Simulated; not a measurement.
# Simulated STM of Cu(111)-(2x1)-Au surface alloy

Wanted: filled- and empty-state images of Cu(111)-(2x1)-Au surface alloy.

Calculated with an electronic-structure code; plane-wave DFT, PBE, built-in PAW, in the first sound run; inputs show where later runs differ.

This is a report of a sequence of runs, with most program output left out.

**1. The structure**

The cell holds 8 atoms: 7 Cu and 1 Au. Cell: a = 5.105 Å, b = 2.553 Å, c = 23.617 Å, α = 90.0°, β = 90.0°, γ = 60.0°. Vacuum lies along c.

**2. Relaxation**

The structure is relaxed first, because levels and dipoles at a surface follow the positions of the outer atoms.

The input, input.yaml:

```yaml
crystal:
  lattice:
    - [5.1053109602, 0.0, 0.0]
    - [1.27632774, 2.2106644929, 0.0]
    - [0.0, 0.0, 23.6167034153]
  atoms:
    - { symbol: Cu, position: [0.0, 0.0, 0.359914754] }
    - { symbol: Cu, position: [0.5, 0.0, 0.359914754] }
    - { symbol: Cu, position: [0.16666667, 0.33333333, 0.4481673113] }
    - { symbol: Cu, position: [0.66666667, 0.33333333, 0.4481673113] }
    - { symbol: Cu, position: [0.33333333, 0.66666667, 0.5364198686] }
    - { symbol: Cu, position: [0.83333333, 0.66666667, 0.5364198686] }
    - { symbol: Cu, position: [0.0, 0.0, 0.6246724259] }
    - { symbol: Au, position: [0.5, 0.0, 0.640085246] }
kpoints:
  mp_grid: { grid: [6, 12, 1] }
hamiltonian:
  xc: pbe
scf:
  occupations: { method: fermi_dirac, width: 0.1 }
  convergence: { dr2_threshold: 1.0e-08 }
efield:
  axis: 3
  dipole_correction: true
  ramp_position: 0.97
  ramp_width: 0.06
relax:
  f_tol: 0.015
  max_steps: 90
  constraints: [{ sites: [0, 1, 2, 3] }]
output:
  write_potential: true
  write_density: true
  volumetric_format: npy
```

The run is started by

```
dft run input.yaml --threads 4 --pin off --max-ram 6144MiB --backend cpu --events-out ev --progress --plain --runs-dir out
```

It took 61 s on 4 threads of Arm Neoverse V1, shared host; peak memory 1 GiB; 3.9 min of CPU time.

The steps of the relaxation:

| step | energy less that of the first step (eV) | largest force component (eV/Å) |
| --- | --- | --- |
| 1 | 0.0000 | 0.0942 |
| 2 | -0.0023 | 0.0760 |
| 3 | -0.0044 | 0.0147 |

The run keeps the 2 symmetry operations that it works with, so distortions that break them were not tested.

The atoms that moved most (Å):

| atom | dx | dy | dz | length |
| --- | --- | --- | --- | --- |
| Au8 | -0.001 | 0.001 | -0.063 | 0.063 |
| Cu6 | 0.001 | -0.001 | -0.018 | 0.018 |
| Cu7 | -0.002 | 0.001 | 0.014 | 0.014 |
| Cu5 | 0.000 | 0.000 | -0.007 | 0.007 |

This step gave:

* energy at zero smearing: -59523.8721 eV
* work function, upper face: 4.999 eV
* work function, lower face: 4.764 eV
* dipole along the normal: -0.01463 e·Å
* step between the vacuum levels: 0.2345 eV

The relaxation took 3 steps and lowered the energy by 0.0044 eV; the largest force on the free atoms ends at 0.015 eV/Å.

The work function of the upper face is 5.00 eV.

**3. Band densities for the images**

This step: plane-wave DFT, PBE, built-in PAW; Tersoff-Hamann images.

In the Tersoff-Hamann model the current follows the density of the states between the Fermi level and the bias, at the tip's place. That density is a faint tail, so the mesh is dense, empty bands are added and converged tightly, and narrow windows give the spectrum.

The input, input.yaml:

```yaml
crystal:
  lattice:
    - [5.1053109602, 0.0, 0.0]
    - [1.27632774, 2.2106644929, 0.0]
    - [0.0, 0.0, 23.6167034153]
  atoms:
    - { symbol: Cu, position: [0.0, 0.0, 0.359914754] }
    - { symbol: Cu, position: [0.5, 0.0, 0.359914754] }
    - { symbol: Cu, position: [0.16666667, 0.33333333, 0.4481673113] }
    - { symbol: Cu, position: [0.66666667, 0.33333333, 0.4481673113] }
    - { symbol: Cu, position: [0.3332084065, 0.6667915935, 0.5361310843] }
    - { symbol: Cu, position: [0.8336816721, 0.6663183279, 0.5356556618] }
    - { symbol: Cu, position: [-0.0004987952, 0.0004987952, 0.6252609096] }
    - { symbol: Au, position: [0.4996774555, 0.0003225445, 0.637402743] }
kpoints:
  mp_grid: { grid: [12, 30, 1] }
hamiltonian:
  xc: pbe
scf:
  occupations: { method: fermi_dirac, width: 0.05 }
  convergence: { dr2_threshold: 1.0e-09 }
  n_extra_bands: 18
efield:
  axis: 3
  dipole_correction: true
  ramp_position: 0.97
  ramp_width: 0.06
output:
  band_densities:
    - { e_range: [-0.1, 0] }
    - { e_range: [-0.5, 0] }
    - { e_range: [-1.0, 0] }
    - { e_range: [0, 0.1] }
    - { e_range: [0, 0.5] }
    - { e_range: [0, 1.0] }
    - { e_range: [-2.0, -1.8] }
    - { e_range: [-1.8, -1.6] }
    - { e_range: [-1.6, -1.4] }
    - { e_range: [-1.4, -1.2] }
    - { e_range: [-1.2, -1.0] }
    - { e_range: [-1.0, -0.8] }
    - { e_range: [-0.8, -0.6] }
    - { e_range: [-0.6, -0.4] }
    - { e_range: [-0.4, -0.2] }
    - { e_range: [-0.2, 0.0] }
    - { e_range: [0.0, 0.2] }
    - { e_range: [0.2, 0.4] }
    - { e_range: [0.4, 0.6] }
    - { e_range: [0.6, 0.8] }
    - { e_range: [0.8, 1.0] }
    - { e_range: [1.0, 1.2] }
    - { e_range: [1.2, 1.4] }
    - { e_range: [1.4, 1.6] }
    - { e_range: [1.6, 1.8] }
    - { e_range: [1.8, 2.0] }
  band_residual_tolerance: 0.0001
  dos: { projected: true, e_range: [-5, 4] }
  write_potential: true
  write_density: true
  volumetric_format: npy
```

Elapsed: 3.9 min, on 4 threads; peak memory 4.3 GiB; 16 min of CPU time.

Numbers from this step:

```yaml
energy_at_zero_smearing: -59523.8637 eV
work_function_upper_face: 5.043 eV
work_function_lower_face: 4.805 eV
dipole_along_the_normal: -0.01484 e·Å
decay_constant_at_minus_0p1_v: 1.167 Å⁻¹
decay_constant_at_minus_0p5_v: 1.195 Å⁻¹
decay_constant_at_minus_1_v: 1.216 Å⁻¹
decay_constant_at_plus_0p1_v: 1.185 Å⁻¹
decay_constant_at_plus_0p5_v: 1.157 Å⁻¹
decay_constant_at_plus_1_v: 1.140 Å⁻¹
step_between_the_vacuum_levels: 0.2379 eV
```

Tip height over the top atom over a1 and a2. Constant current at the density 1.135e-05 e/Å^3, sample bias +0.1 V.

Ten even steps from '0' (3.42 Å) to '9' (3.57 Å):
```
001346799998754210
001346789998754210
001346789998754210
001346789998754210
001346789998754210
001346789998754200
001246789998754200
001246789998754210
001246789998754210
001246789998754210
001246789998754210
001246789998754210
001246799998754210
001246799998754210
001246799998754210
001246799998754210
001246799998754210
001246799998754210
```
Columns: a1 from 0 to 0.944; rows upwards: a2 from 0 to 0.944.

Tip height over the top atom over a1 and a2. Constant current at the density 8.533e-06 e/Å^3, sample bias -0.1 V.

Ten even steps from '0' (3.40 Å) to '9' (3.58 Å):
```
001346899998754210
001346789998764210
001346789998764210
001346789998764210
001346789998764210
001346788988764210
012346788888754210
012346788887654210
012356788887654210
012356788887653210
012356788887653210
012356889987643210
012357899987643210
002357899987643100
002357899998653100
001356899998653200
001356899998753200
001356899998753200
```
Columns: a1 from 0 to 0.944; rows upwards: a2 from 0 to 0.944.

Tip height over the top atom over a1 and a2. Constant current at the density 3.636e-05 e/Å^3, sample bias -0.5 V.

Values in Å, 12 rows by 16 columns, each cell a mean:
```
3.40 3.41 3.44 3.47 3.50 3.53 3.56 3.58 3.58 3.58 3.56 3.53 3.49 3.46 3.43 3.41
3.40 3.41 3.44 3.47 3.50 3.53 3.56 3.58 3.58 3.58 3.56 3.53 3.50 3.46 3.43 3.41
3.40 3.41 3.44 3.47 3.50 3.53 3.55 3.57 3.58 3.57 3.56 3.53 3.50 3.46 3.43 3.41
3.40 3.41 3.44 3.47 3.50 3.53 3.55 3.57 3.57 3.57 3.55 3.53 3.50 3.46 3.43 3.41
3.40 3.41 3.44 3.47 3.50 3.53 3.55 3.57 3.57 3.56 3.55 3.52 3.49 3.46 3.43 3.41
3.40 3.42 3.44 3.47 3.50 3.53 3.55 3.57 3.57 3.56 3.55 3.52 3.49 3.46 3.43 3.41
3.40 3.42 3.44 3.47 3.50 3.53 3.56 3.57 3.57 3.56 3.54 3.52 3.49 3.46 3.43 3.41
3.40 3.42 3.44 3.47 3.51 3.54 3.56 3.57 3.57 3.56 3.54 3.52 3.49 3.46 3.43 3.41
3.40 3.41 3.44 3.47 3.51 3.54 3.56 3.58 3.58 3.57 3.54 3.52 3.48 3.45 3.43 3.41
3.40 3.41 3.44 3.47 3.51 3.54 3.57 3.58 3.58 3.57 3.55 3.52 3.48 3.45 3.43 3.41
3.40 3.41 3.44 3.47 3.51 3.54 3.57 3.58 3.58 3.57 3.55 3.52 3.49 3.45 3.43 3.41
3.40 3.41 3.44 3.47 3.50 3.54 3.56 3.58 3.59 3.58 3.56 3.53 3.49 3.46 3.43 3.41
```
Columns: a1 from 0 to 0.944; rows upwards: a2 from 0 to 0.944.

Tip height over the top atom over a1 and a2. Constant current at the density 5.987e-05 e/Å^3, sample bias -1 V.

Ten even steps from '0' (3.40 Å) to '9' (3.58 Å):
```
001246789998764210
001245789998764210
001245789998764210
001245789998764210
001245789998764210
001245788998764210
001245788988764210
001245788988754210
001246788988754210
001246788987654210
001246789987653210
001246789987653210
001246789988653210
001246789998653210
001246799998753210
001246799998753210
001246799998753210
001246789998754210
```
Columns: a1 from 0 to 0.944; rows upwards: a2 from 0 to 0.944.

Density over a1 and a2. Constant height 3.5 Å over the top atom, sample bias -1 V.

Ten even steps from '_' (4.81 × 1e-5 e/Å³) to '@' (7.40 × 1e-5 e/Å³):
```
____..::--++##%%@@@@@@%%##++--..____
____..::--++**%%@@@@@@%%##++--::____
____..::--++**%%@@@@@@%%##++--::____
____..::--++**##@@@@@@%%##++--::____
____..::--==**##%%@@@@%%##++--::____
____..::--++**##%%@@%%%%**++--::____
____..::--++**##%%%%%%##**++--::..__
____..::--++**##%%%%%%##**++--::____
____..::--++**##%%%%%%##**==--::____
____..::--++**##%%%%%%##**==--::____
____..::--++##%%%%%%%%##**==--..____
____..::--++##%%@@@@%%##**==--..____
____..::--++##%%@@@@%%##**==--..____
____..::--++##%%@@@@%%##**==--..____
____..::--++##%%@@@@@@##**==--..____
____..::--++##%%@@@@@@%%**==--..____
____..::--++##%%@@@@@@%%**==--..____
____..::--++##%%@@@@@@%%**++--..____
```
Columns: a1 from 0 to 0.944; rows upwards: a2 from 0 to 0.944.

The local density of states 4 A over the top atom by energy, zero at the Fermi level; values in e/(Å³ eV):

| energy (eV) | mean over the cell | over Au (atom 8) | over Cu (atom 7) |
| --- | --- | --- | --- |
| -1.90 | 8.5e-6 | 1.2e-5 | 6.3e-6 |
| -1.70 | 5.8e-6 | 7.4e-6 | 5.0e-6 |
| -1.50 | 5.7e-6 | 6.9e-6 | 4.8e-6 |
| -1.30 | 1.3e-5 | 1.6e-5 | 1.1e-5 |
| -1.10 | 1.2e-5 | 1.4e-5 | 1.0e-5 |
| -0.90 | 1.0e-5 | 1.2e-5 | 8.4e-6 |
| -0.70 | 1.5e-5 | 1.7e-5 | 1.3e-5 |
| -0.50 | 1.7e-5 | 2.0e-5 | 1.4e-5 |
| -0.30 | 2.4e-5 | 2.9e-5 | 2.0e-5 |
| -0.10 | 2.3e-5 | 2.7e-5 | 1.9e-5 |
| -0.05 | 2.7e-5 | 3.1e-5 | 2.3e-5 |
| 0.05 | 3.5e-5 | 4.0e-5 | 3.0e-5 |
| 0.10 | 3.2e-5 | 3.7e-5 | 2.7e-5 |
| 0.30 | 3.4e-5 | 4.0e-5 | 2.8e-5 |
| 0.50 | 4.0e-5 | 4.8e-5 | 3.3e-5 |
| 0.70 | 3.9e-5 | 4.7e-5 | 3.1e-5 |
| 0.90 | 3.7e-5 | 4.4e-5 | 3.1e-5 |
| 1.10 | 5.3e-5 | 6.3e-5 | 4.4e-5 |
| 1.30 | 3.8e-5 | 4.8e-5 | 3.0e-5 |
| 1.50 | 4.7e-5 | 5.6e-5 | 3.8e-5 |
| 1.70 | 6.4e-5 | 7.8e-5 | 5.0e-5 |
| 1.90 | 5.4e-5 | 6.7e-5 | 4.3e-5 |

States from -0.5 to 0 eV. The planar mean of the window's density by height over the top atom:

| height over the top atom (Å) | planar mean of the window's density (e/Å³) |
| --- | --- |
| 1.50 | 0.00294 |
| 1.75 | 0.00181 |
| 2.00 | 0.00108 |
| 2.25 | 6.3e-4 |
| 2.50 | 3.6e-4 |
| 2.75 | 2.1e-4 |
| 3.00 | 1.2e-4 |
| 3.25 | 6.5e-5 |
| 3.50 | 3.6e-5 |
| 3.75 | 2.0e-5 |
| 4.00 | 1.1e-5 |
| 4.25 | 6.1e-6 |
| 4.50 | 3.3e-6 |
| 4.75 | 1.8e-6 |
| 5.00 | 9.8e-7 |
| 5.25 | 5.3e-7 |
| 5.50 | 2.9e-7 |
| 5.75 | 1.6e-7 |
| 6.00 | 8.5e-8 |
| 6.25 | 4.6e-8 |
| 6.50 | 2.5e-8 |
| 6.75 | 1.4e-8 |
| 7.00 | 7.5e-9 |

Projected DOS per atom over height of the atomic layer and energy from the Fermi level. Layers: Cu2 Cu2 Cu2 CuAu from below.

Values in states/eV, 22 rows by 4 columns, each cell a mean:
```
0.04 0.04 0.05 0.05
0.04 0.05 0.05 0.05
0.08 0.08 0.08 0.08
0.10 0.12 0.11 0.11
0.12 0.14 0.13 0.11
0.15 0.17 0.16 0.14
0.18 0.20 0.19 0.17
0.18 0.18 0.18 0.17
0.26 0.24 0.23 0.24
0.28 0.23 0.24 0.26
0.31 0.26 0.26 0.28
0.35 0.30 0.30 0.32
0.56 0.38 0.36 0.55
4.36 4.00 3.48 1.98
4.72 3.16 4.00 3.29
3.55 2.64 3.04 2.98
4.88 3.54 3.52 2.85
2.38 2.94 3.14 1.84
1.80 2.01 2.14 1.53
1.26 2.69 1.93 1.49
0.87 1.87 1.49 1.67
0.48 0.92 0.75 1.52
```
Columns: height of the atomic layer (Å) from 8.5 to 14.9; rows upwards: energy from the Fermi level (eV) from -4.97 to 3.92.

Band density in the ca plane at fractional y = 0.000, with atoms of Cu and Au within 0.2 Å of it.

Ten steps, logarithmic in the rise over the least value, from '0' (0.00 × 1e-2 Å⁻³) to '9' (7.60 × 1e-2 Å⁻³), each cell a mean:
```
12348841233322222222378521100000000000000000
12345532333332223322356321100000000000000000
12233333333332233322233222100000000000000000
12233333334333233322223332110000000000000000
12334433334333333322135543210000000000000000
12347742333333333321146643210000000000000000
12359952233333333320256644210000000000000000
12358842233333333321246643210000000000000000
12345532333333333321136643210000000000000000
12233332233322234322123432110000000000000000
12233332234322223322222222110000000000000000
12334432233322223222344321100000000000000000
12347732233322222222367421100000000000000000
12359951223222222222389621100000000000000000
```
Columns run along c (16.0 Å, from fractional 0.29 to 0.97 of the cell), rows up along a (5.1 Å). Atoms in or near the plane, at fractional coordinates: Cu at (0.36, 0.00), Cu at (0.36, 0.50), Cu at (0.63, 0.00), Au at (0.64, 0.50).

Band density in the ca plane at fractional y = 0.000, with atoms of Cu and Au within 0.2 Å of it.

Ten steps, logarithmic in the rise over the least value, from '0' (0.00 Å⁻³) to '9' (0.27 Å⁻³), each cell a mean:
```
12357842222222223322378532110000000000000000
12334432223222223322345322110000000000000000
12333322233322223322223222110000000000000000
12233322233322233322222332210000000000000000
12333322223222233321124433210000000000000000
12346632222222233221145544311000000000000000
12459952222222222210256644321000000000000000
12357842222222222221246544321000000000000000
12334432223222223221134543210000000000000000
12333322233322223322123332210000000000000000
12233322233322223322222222110000000000000000
12333322222222223322233322110000000000000000
12346632222222223322367432110000000000000000
13459952222222223222499642110000000000000000
```
Columns run along c (16.0 Å, from fractional 0.29 to 0.97 of the cell), rows up along a (5.1 Å). Atoms in or near the plane, at fractional coordinates: Cu at (0.36, 0.00), Cu at (0.36, 0.50), Cu at (0.63, 0.00), Au at (0.64, 0.50).

Band density in the ca plane at fractional y = 0.000, with atoms of Cu and Au within 0.2 Å of it.

Ten steps, logarithmic in the rise over the least value, from '0' (0.00 Å⁻³) to '9' (0.66 Å⁻³), each cell a mean:
```
12347841122222222221378532100000000000000000
12234421222222222222245322100000000000000000
11222222223222222222222221100000000000000000
11222222223322223221122222110000000000000000
11233322222222222221123432210000000000000000
12346631122222222211135543210000000000000000
12359952122222222210246544210000000000000000
12347842122222222210245543210000000000000000
12234421222222222211134433210000000000000000
11222222223222223221122332110000000000000000
11222222223322223321122222100000000000000000
12233322222222222222233222100000000000000000
12346631122222222221367432100000000000000000
12359952122222222221499632100000000000000000
```
Columns run along c (16.0 Å, from fractional 0.29 to 0.97 of the cell), rows up along a (5.1 Å). Atoms in or near the plane, at fractional coordinates: Cu at (0.36, 0.00), Cu at (0.36, 0.50), Cu at (0.63, 0.00), Au at (0.64, 0.50).

By hand: a state at energy E under a flat barrier decays with κ = 0.512 √(barrier in eV) Å⁻¹. For the window at +0.1 V the mean barrier is 5.04 − (+0.05) = 4.99 eV, so κ = 1.14 Å⁻¹ for states at the zone centre; the fit gives 1.18 Å⁻¹. It is larger, as for states with momentum along the surface, which decay faster.

Over the biases and setpoints the corrugation runs from 0.15 to 0.20 Å.

**4. A changed input**

A run with a changed input: it repeats the earlier run that gave the images with kpoints.mp_grid.grid from [12, 30, 1] to [4, 7, 1]; its output block differs too.

input.yaml, the sections that differ from step 3:

```yaml
kpoints:
  mp_grid: { grid: [4, 7, 1] }
output:
  band_densities: [{ e_range: [-0.5, 0] }, { e_range: [0, 0.5] }]
  write_potential: true
  write_density: true
  volumetric_format: npy
# crystal, hamiltonian, scf, efield: as in step 3
```

It took 18 s on 4 threads; peak memory 1.1 GiB.

| quantity | this run | earlier run | difference |
| --- | --- | --- | --- |
| work function, upper face (eV) | 5.116 | 5.043 | 0.073 |
| work function, lower face (eV) | 4.877 | 4.805 | 0.072 |
| dipole along the normal (e·Å) | -0.01490 | -0.01484 | -6.1e-5 |
| decay constant at -0.5 V (Å⁻¹) | 1.200 | 1.195 | 0.0054 |
| corrugation at -0.5 V, setpoint from 3.5 Å (Å) | 0.1915 | 0.1853 | 0.0062 |
| decay constant at +0.5 V (Å⁻¹) | 1.241 | 1.157 | 0.084 |
| corrugation at +0.5 V, setpoint from 3.5 Å (Å) | 0.09870 | 0.1825 | -0.084 |

What moves beyond 0.01 in its unit (for the dipole 0.5 % and 5e-5 e·Å, for corrugations under 0.1 Å a tenth of their size): corrugation at +0.5 V, setpoint from 3.5 Å (-0.0838 Å), decay constant at +0.5 V (+0.0835 Å⁻¹), work function, upper face (+0.0729 eV) and work function, lower face (+0.0719 eV).

The change shows in the results, which are not taken further.

**5. Varying the input**

An input spoilt on purpose, to show how the run answers: it repeats the earlier run that gave the images with crystal.atoms[7].position to [0.33320841, 0.66679159, 0.53613108], and scf.max_iter set to 75; its output block differs too.

input.yaml, as its differences from that of step 4:

```diff
@@ -13,5 +13,5 @@
     - { symbol: Cu, position: [-0.0004987952, 0.0004987952, 0.6252609096] }
-    - { symbol: Au, position: [0.4996774555, 0.0003225445, 0.637402743] }
+    - { symbol: Au, position: [0.33320841, 0.66679159, 0.53613108] }
 kpoints:
-  mp_grid: { grid: [4, 7, 1] }
+  mp_grid: { grid: [12, 30, 1] }
 hamiltonian:
@@ -22,2 +22,3 @@
   n_extra_bands: 18
+  max_iter: 75
 efield:
```

It took 0.02 s on 4 threads; peak memory 0.039 GiB.

The program refused the input before any cycle.

The program's message: “Error: atoms 4 (Cu) and 7 (Au) coincide: fractional positions [0.3332084065, 0.6667915935, 0.5361310843] and [0.33320841, 0.66679159, 0.53613108] are 1.03e-7 Å apart, within the symmetry tolerance 1e- …”

The fault put into the input: atoms that overlap.

**6. Results**

```
work function                                                         : 5.04 eV
filled states, sample bias -0.1 V, setpoint the mean density at 3.5 Å : corrugation 0.18 Å, highest over Au
filled states, sample bias -0.5 V, setpoint the mean density at 3.5 Å : corrugation 0.19 Å, highest over Au
filled states, sample bias -1 V, setpoint the mean density at 3.5 Å   : corrugation 0.18 Å, highest over Au
empty states, sample bias +0.1 V, setpoint the mean density at 3.5 Å  : corrugation 0.15 Å, highest over Au
empty states, sample bias +0.5 V, setpoint the mean density at 3.5 Å  : corrugation 0.18 Å, highest over Au
empty states, sample bias +1 V, setpoint the mean density at 3.5 Å    : corrugation 0.20 Å, highest over Au
```

**Reading.** The bright spots lie over Au in the filled states and over Au in the empty states, with corrugations from 0.15 to 0.20 Å. Between 3 and 5 Å the density falls as exp(−2κz) with κ from 1.14 to 1.22 Å⁻¹, so the current drops by a factor of 9.8 to 11 per ångström. Windows of 0.1 eV or less hold few states of the mesh, so their images are sensitive to sampling. The Tersoff-Hamann model takes an s-wave tip and leaves out forces between tip and sample. The in-plane cell was held at the value typed in, not relaxed. Spin-orbit coupling is left out, which matters for the bands of elements this heavy.

[Logs are printed without paths, hosts, clocks, repeated set-up lines and the standing remarks that a program may print on its own settings, such as how far it seeks lower states.]

[Hosts, paths, dates, database ids (printed as entryN), source tags and the programs' standing remarks are cut or masked in the printed files.]
